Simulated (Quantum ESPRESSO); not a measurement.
# 1T-PtSSe, 1 layer, stepped through biaxial strain, part 3 of 7

Aim: how the results for 1T-PtSSe, 1 layer change with biaxial strain.

Quantum ESPRESSO 7.5; plane-wave DFT, PBE, GBRV ultrasoft pseudopotentials.

So far. Step 2 (Relaxing cell and ions of the reference):  The last row is no step: it is a fresh SCF in the final cell with a new plane-wave basis, +0 meV from the row before. Step 3 (Relaxation with pw.x, -4 %): The relaxation lowers the energy by 33 meV an atom.

## Step 4: Ground state, -4 %

The self-consistent run of this member.

File m0.scf.in:

```
&control
  prefix = 'm0.scf'
  outdir = './out'
  pseudo_dir = './pseudo'
  calculation = 'scf'
  tprnfor = .true.
  tefield = .true.
  dipfield = .true.
/
&system
  ibrav = 0
  nat = 3
  ntyp = 3
  ecutwfc = 40
  ecutrho = 200
  occupations = 'smearing'
  smearing = 'fd'
  degauss = 0.002
  edir = 3
  emaxpos = 0.97
  eopreg = 0.04
  eamp = 0.0
  nbnd = 18
/
&electrons
  conv_thr = 1e-09
  mixing_beta = 0.4
  electron_maxstep = 120
  mixing_mode = 'plain'
/
ATOMIC_SPECIES
  Se  78.9710  se_pbe_v1.uspp.F.UPF
  Pt  195.0840  pt_pbe_v1.4.uspp.F.UPF
  S   32.0600  s_pbe_v1.4.uspp.F.UPF
CELL_PARAMETERS angstrom
  3.51168287232000 0.00000000000000 0.00000000000000
  -1.75584143616000 3.04120657728000 0.00000000000000
  0.00000000000000 0.00000000000000 17.12240764700000
ATOMIC_POSITIONS crystal
  Se  0.666666666700 0.333333333300 0.422517124300
  Pt  0.000000000000 0.000000000000 0.506237514600
  S   0.333333333300 0.666666666700 0.580985616900
K_POINTS automatic
  12 12 1 0 0 0
```

Run with:

```bash
$ OMP_NUM_THREADS=1 mpirun -n 8 pw.x -nk 8 -in m0.scf.in > m0.scf.out
```

What it wrote:

```text
[banner, memory and clock lines left out]
Program PWSCF v.7.5 starts
[citation notice left out]

[...]
bravais-lattice index     =            0
     lattice parameter (alat)  =       6.6361  a.u.
     unit-cell volume          =    1234.0213 (a.u.)^3
     number of atoms/cell      =            3
     number of atomic types    =            3
     number of electrons       =        28.00
     number of Kohn-Sham states=           18
     kinetic-energy cutoff     =      40.0000  Ry
     charge density cutoff     =     200.0000  Ry
     scf convergence threshold =      1.0E-09
     mixing beta               =       0.4000
     number of iterations used =            8  plain     mixing
     Exchange-correlation=  SLA  PW   PBX  PBC
                           (   1   4   3   4   0   0   0)

[...]
PseudoPot. # 1 for Se read from file:
     ./pseudo/se_pbe_v1.uspp.F.UPF
     Pseudo is Ultrasoft + core correction, Zval =  6.0
     Generated by new atomic code, or converted to UPF format
     Using radial grid of  877 points,  6 beta functions with:
                l(1) =   0
                l(2) =   0
                l(3) =   1
                l(4) =   1
                l(5) =   2
                l(6) =   2
     Q(r) pseudized with  8 coefficients,  rinner =    1.300   1.300   1.300
                                                       1.300   1.300

     PseudoPot. # 2 for Pt read from file:
     ./pseudo/pt_pbe_v1.4.uspp.F.UPF
     Pseudo is Ultrasoft + core correction, Zval = 16.0
     Generated by new atomic code, or converted to UPF format
     Using radial grid of  985 points,  6 beta functions with:
                l(1) =   0
                l(2) =   0
                l(3) =   1
                l(4) =   1
                l(5) =   2
                l(6) =   2
     Q(r) pseudized with  8 coefficients,  rinner =    1.300   1.300   1.300
                                                       1.300   1.300

     PseudoPot. # 3 for S  read from file:
     ./pseudo/s_pbe_v1.4.uspp.F.UPF
     Pseudo is Ultrasoft + core correction, Zval =  6.0
     Generated by new atomic code, or converted to UPF format
     Using radial grid of  907 points,  6 beta functions with:
                l(1) =   0
                l(2) =   0
                l(3) =   1
                l(4) =   1
                l(5) =   2
                l(6) =   2
     Q(r) pseudized with  8 coefficients,  rinner =    1.300   1.300   1.300
                                                       1.300   1.300

     atomic species   valence    mass     pseudopotential
     Se                6.00    78.97100     Se( 1.00)
     Pt               16.00   195.08400     Pt( 1.00)
     S                 6.00    32.06000     S ( 1.00)

     No symmetry found

[...]
number of k points=    74  Fermi-Dirac smearing, width (Ry)=  0.0020
[...]
Dense  grid:    58783 G-vectors     FFT dimensions: (  30,  30, 150)

     Smooth grid:    42233 G-vectors     FFT dimensions: (  27,  27, 135)

     Initial potential from superposition of free atoms

     starting charge      27.4999, renormalised to      28.0000

     negative rho (up, down):  1.843E-01 0.000E+00

     Adding external electric field

     Computed dipole along edir(3) :
        Dipole                0.0316 Ry au,          0.0803 Debye
        Dipole field          0.0003 Ry au,

        Potential amp.       -0.0200 Ry
        Total length         31.0624 bohr

     Starting wfcs are   20 randomized atomic wfcs

     per-process dynamical memory:    60.4 Mb

     Self-consistent Calculation

     iteration #  1     ecut=    40.00 Ry     beta= 0.40
     Davidson diagonalization with overlap
     ethr =  1.00E-02,  avg # of iterations =  5.2

     negative rho (up, down):  1.738E-01 0.000E+00

     Adding external electric field

     Computed dipole along edir(3) :
        Dipole               -0.0934 Ry au,         -0.2375 Debye
        Dipole field         -0.0010 Ry au,

        Potential amp.        0.0591 Ry
        Total length         31.0624 bohr

     total energy              =    -277.75297107 Ry
     estimated scf accuracy    <       1.96035909 Ry

     iteration #  2     ecut=    40.00 Ry     beta= 0.40
[...]
negative rho (up, down):  1.757E-01 0.000E+00

[...]
Dipole               -0.0656 Ry au,         -0.1667 Debye
[...]
total energy              =    -278.27787434 Ry
     estimated scf accuracy    <       1.31465023 Ry

     iteration #  3     ecut=    40.00 Ry     beta= 0.40
[...]
negative rho (up, down):  1.745E-01 0.000E+00

[...]
Dipole               -0.1740 Ry au,         -0.4421 Debye
[...]
total energy              =    -278.45943067 Ry
     estimated scf accuracy    <       0.01832376 Ry

     iteration #  4     ecut=    40.00 Ry     beta= 0.40
[...]
negative rho (up, down):  1.744E-01 0.000E+00

[...]
Dipole               -0.0632 Ry au,         -0.1606 Debye
[...]
total energy              =    -278.46058452 Ry
     estimated scf accuracy    <       0.07857757 Ry

     iteration #  5     ecut=    40.00 Ry     beta= 0.40
[...]
negative rho (up, down):  1.740E-01 0.000E+00

[...]
Dipole               -0.0793 Ry au,         -0.2017 Debye
[...]
total energy              =    -278.46501072 Ry
     estimated scf accuracy    <       0.00717990 Ry

     iteration #  6     ecut=    40.00 Ry     beta= 0.40
[...]
negative rho (up, down):  1.740E-01 0.000E+00

[...]
Dipole               -0.0837 Ry au,         -0.2127 Debye
[...]
total energy              =    -278.46584522 Ry
     estimated scf accuracy    <       0.00223963 Ry

[...]
iteration # 10     ecut=    40.00 Ry     beta= 0.40
[...]
negative rho (up, down):  1.741E-01 0.000E+00

[...]
Dipole               -0.0803 Ry au,         -0.2040 Debye
[...]
total energy              =    -278.46633594 Ry
     estimated scf accuracy    <       0.00000037 Ry

     iteration # 11     ecut=    40.00 Ry     beta= 0.40
[...]
negative rho (up, down):  1.741E-01 0.000E+00

[...]
Dipole               -0.0802 Ry au,         -0.2039 Debye
[...]
total energy              =    -278.46633602 Ry
     estimated scf accuracy    <       0.00000008 Ry

     iteration # 12     ecut=    40.00 Ry     beta= 0.40
[...]
negative rho (up, down):  1.741E-01 0.000E+00

[...]
Dipole               -0.0802 Ry au,         -0.2039 Debye
[...]
total energy              =    -278.46633604 Ry
     estimated scf accuracy    <          3.2E-09 Ry

     iteration # 13     ecut=    40.00 Ry     beta= 0.40
[...]
negative rho (up, down):  1.741E-01 0.000E+00

[...]
Dipole               -0.0803 Ry au,         -0.2040 Debye
[...]
End of self-consistent calculation

          k = 0.0000 0.0000 0.0000 (  5309 PWs)   bands (ev):

   -53.7148 -53.6745 -53.6745 -15.0924 -13.2109  -6.4106  -6.1105  -6.1105
    -3.8122  -3.8122  -2.3842  -1.6691  -0.7454  -0.7454   2.3201   2.3201
     3.8475   4.7808

          k = 0.0000 0.0962 0.0000 (  5309 PWs)   bands (ev):

   -53.7146 -53.6761 -53.6749 -15.0036 -13.2072  -6.3395  -6.1291  -6.0624
    -3.9334  -3.8706  -2.5013  -1.6580  -0.7851  -0.7205   1.8216   2.1989
     4.0263   4.9150

[...]
the Fermi energy is     0.0210 ev

!    total energy              =    -278.46633604 Ry
     estimated scf accuracy    <          4.7E-10 Ry
     smearing contrib. (-TS)   =      -0.00000000 Ry
     internal energy E=F+TS    =    -278.46633604 Ry

     The total energy is F=E-TS. E is the sum of the following terms:
     one-electron contribution =    -931.43369995 Ry
     hartree contribution      =     469.74970981 Ry
     xc contribution           =     -95.04447760 Ry
     ewald contribution        =     278.26206610 Ry
     electric field correction =       0.00006559 Ry

     convergence has been achieved in  13 iterations

     negative rho (up, down):  1.741E-01 0.000E+00

     Forces acting on atoms (cartesian axes, Ry/au):

     atom    1 type  1   force =    -0.00000006    0.00000005   -0.00011125
     atom    2 type  2   force =     0.00000010   -0.00000006    0.00002122
     atom    3 type  3   force =    -0.00000004    0.00000001    0.00009003

     Total force =     0.000145     Total SCF correction =     0.000060
     SCF correction compared to forces is large: reduce conv_thr to get better values

[...]
```

Wall time 30 s (8 MPI ranks of Arm Neoverse V1, shared host); peak memory 0.84 GiB.

Read from the output:

- free energy: -3788.7275 eV
- Fermi energy: 0.021 eV
- dipole along the normal: -0.04247 e·Å
- valence top, on the run's zero: -0.7205 eV
- conduction bottom, on the run's zero: 0.6532 eV
- gap by band count: 1.374 eV

## Step 5: Electrostatic potential, -4 %

plot_num = 11 writes the bare and Hartree potential, from which vacuum levels or, in a crystal, the mean potential are read.

File m0.pot.in:

```
&inputpp
  prefix = 'm0.scf'
  outdir = './out'
  filplot = 'm0.pot.dat'
  plot_num = 11
/
```

Run with:

```bash
$ OMP_NUM_THREADS=1 mpirun -n 8 pp.x -in m0.pot.in > m0.pot.out
```

What it wrote:

```text
[banner, memory and clock lines left out]
Program POST-PROC v.7.5 starts

          URL

     ./out/m0.scf.save/

     IMPORTANT: XC functional enforced from input :
     Exchange-correlation= PBE
                           (   1   4   3   4   0   0   0)
     Any further DFT definition will be discarded
     Please, verify this is what you really want

     negative rho (up, down):  1.741E-01 0.000E+00

     Adding external electric field

     Computed dipole along edir(3) :
        Dipole               -0.0803 Ry au,         -0.2040 Debye
        Dipole field         -0.0008 Ry au,

        Potential amp.        0.0508 Ry
        Total length         31.0624 bohr

     Calling punch_plot, plot_num =  11

     Adding external electric field

     Computed dipole along edir(3) :
        Dipole               -0.0803 Ry au,         -0.2040 Debye
        Dipole field         -0.0008 Ry au,

        Potential amp.        0.0508 Ry
        Total length         31.0624 bohr

     Writing data to file  m0.pot.dat
     Message from routine chdens:
     namelist plot not found or invalid, exiting
```

It took 1 s on 8 MPI ranks; peak memory 0.09 GiB.

Read from the output:

```
slope of the potential above                                          : 1.37e-4 eV/Å
upper vacuum line continued to the top atoms, over the valence top    : 6.136 eV
slope of the potential below                                          : -1.07e-4 eV/Å
lower vacuum line continued to the bottom atoms, over the valence top : 5.417 eV
vacuum level at the upper face over the valence top of the mesh       : 6.137 eV
vacuum level at the lower face over the valence top of the mesh       : 5.417 eV
```

Electrostatic potential energy of an electron, with the sawtooth; zero at the highest filled level of the SCF mesh. Potential energy, planar mean against z:

```csv
z (Å),"potential energy, planar mean (eV)"
0.0,5.60
0.5,5.42
1.0,5.42
1.5,5.42
2.0,5.42
2.5,5.42
3.0,5.42
3.5,5.42
4.0,5.41
4.5,5.40
5.0,5.34
5.5,5.12
6.0,4.12
6.5,-0.0598
7.0,-11.3
7.5,-11.9
8.0,-7.32
8.5,-14.1
9.0,-12.7
9.5,-8.14
10.0,-10.1
10.5,-1.30
11.0,4.48
11.5,5.78
12.0,6.06
12.5,6.12
13.0,6.13
13.5,6.14
14.0,6.14
14.5,6.14
15.0,6.14
15.5,6.14
16.0,6.14
16.5,6.14
17.0,5.73
```

(Part 3 of 7 ends here.)

[Logs are printed without paths, hosts, clocks, repeated set-up lines and the standing remarks that a program may print on its own settings, such as how far it seeks lower states.]

[Hosts, paths, dates, database ids (printed as entryN), source tags and the programs' standing remarks are cut or masked in the printed files.]

[Maps of the electrostatic potential energy from the unnamed code leave out the sawtooth potential of an applied field or a dipole correction, so their vacuum need not be flat; planar profiles and work functions include it.]
